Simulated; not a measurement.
**SrO, rock salt: band edges under a change of volume**

How fast do the gaps move when the cell is scaled evenly? The geometries come from the semilocal relaxation.

Calculated with an electronic-structure code, HSE06, PAW files of the set soft_1, cutoff 600 eV, Fermi–Dirac smearing 0.02 eV, k-mesh 6×6×6, no spin polarisation, no spin-orbit coupling.

Reference cell, relaxed at zero pressure with PBEsol (Fm-3m): a = 3.6222 Å, b = 3.6222 Å, c = 3.6222 Å, α = 60.00°, β = 60.00°, γ = 60.00°.

```
atom       x       y       z
  Sr  0.0000  0.0000  0.0000
   O  0.5000  0.5000  0.5000
```

Levels are read on the k-mesh and along lines from Γ to X = (0.5, 0, 0.5), L = (0.5, 0.5, 0.5), K = (0.375, 0.375, 0.75) and W = (0.5, 0.25, 0.75) in the reciprocal basis of this cell (the letters only name these points), and count from the highest filled level.

```csv
ln(V/V0),gap (eV),direct gap at Γ (eV),lowest empty at X (eV)
−0.0619,4.768,6.097,4.768
−0.0408,4.778,5.919,4.778
−0.0202,4.786,5.748,4.786
0.0000,4.792,5.585,4.792
0.0392,4.796,5.277,4.796
0.0583,4.795,5.133,4.795
```

**Question.** Fit the direct gap at Γ and give it at ln(V/V0) = 0.0198, a row left out above.

A straight line through the 6 rows: the means are −0.004233 for ln(V/V0) and 5.6265 for the level, Σ(Δx)² = 0.01073 and ΣΔxΔy = −0.08598, so the slope is −0.08598/0.01073 = −8.0117 and the intercept 5.6265 − (−8.0117)(−0.004233) = 5.5926.

The slope is the volume deformation potential of this gap, −8.01 eV, as a mean over the range. The line gives 5.434 eV. The run itself gives 5.428 eV, so the estimate misses by 0.006 eV; the fitted rows themselves lie up to 0.008 eV off the law.

The gap lies below the direct one at Γ in every row.

Wall times in the study that this comes from, which may hold more runs than are used here (SrO, 2 atoms, cutoff 600 eV), all on 8 threads of Arm Neoverse V1, shared host:

| run | level | k-mesh | runs | wall time |
| --- | --- | --- | --- | --- |
| cell relaxation | PBEsol | 9×9×9 | 1 | 2.1 s |
| relaxation of atoms and bands | PBEsol | 9×9×9 | 7 | 1.1 to 1.4 s each |
| SCF and bands | HSE06 | 6×6×6 | 7 | 2 min each |

[Logs are printed without paths, hosts, clocks, repeated set-up lines and the standing remarks that a program may print on its own settings, such as how far it seeks lower states.]
